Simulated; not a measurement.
Records of electronic-structure calculations.

```
Re(0001) / 4.5 Å / 2 layers Au(111) / 4.5 Å / Re(0001) under bias
1.0
     2.76080    0.00000    0.00000
    -1.38040    2.39092    0.00000
     0.00000    0.00000   70.15098
Re Au
22 2
Direct
  0.33333 0.66667 0.09978
  0.66667 0.33333 0.13156
  0.33333 0.66667 0.16334
  0.66667 0.33333 0.19511
  0.33333 0.66667 0.22689
  0.66667 0.33333 0.25866
  0.33333 0.66667 0.29044
  0.66667 0.33333 0.32222
  0.33333 0.66667 0.35399
  0.66667 0.33333 0.38577
  0.33333 0.66667 0.41754
  0.33333 0.66667 0.58246
  0.66667 0.33333 0.61423
  0.33333 0.66667 0.64601
  0.66667 0.33333 0.67778
  0.33333 0.66667 0.70956
  0.66667 0.33333 0.74134
  0.33333 0.66667 0.77311
  0.66667 0.33333 0.80489
  0.33333 0.66667 0.83666
  0.66667 0.33333 0.86844
  0.33333 0.66667 0.90022
  0.66667 0.33333 0.48169
  0.00000 0.00000 0.51831
# method: plane-wave DFT, PBE, PAW files; density and current solved under bias between two reservoirs (Landauer), atoms on ideal sites; PAW set soft_1
# program: unnamed code
# settings of one run: cutoff 420 eV, 8×8×1 k-mesh, Fermi-Dirac occupations, smearing width 0.1 eV, lead face Re(0001), film Au(111), film layers 2, gap left 4.5 Å, gap right 4.5 Å, PAW set soft 1
# cost: 2 runs, 22 min in all on 4 threads of Arm Neoverse V1, shared host (the runs of this entry)
# notes: The program’s warnings: xc potential rough in thin density. On every other k-point the current without the probe differs by up to 14 % (at 0.5 V), so the mesh isn’t converged. Spin-orbit coupling is left out, which matters for Au and Re.
# conductance at 0 V, with the probe: 5.8e13 S/m²
# current density at 0.5 V, with the probe: 1.39e13 A/m²
# voltage drop at 0.5 V, with the probe: 0.481 V
```

[Logs are printed without paths, hosts, clocks, repeated set-up lines and the standing remarks that a program may print on its own settings, such as how far it seeks lower states.]

[Hosts, paths, dates, database ids (printed as entryN), source tags and the programs' standing remarks are cut or masked in the printed files.]
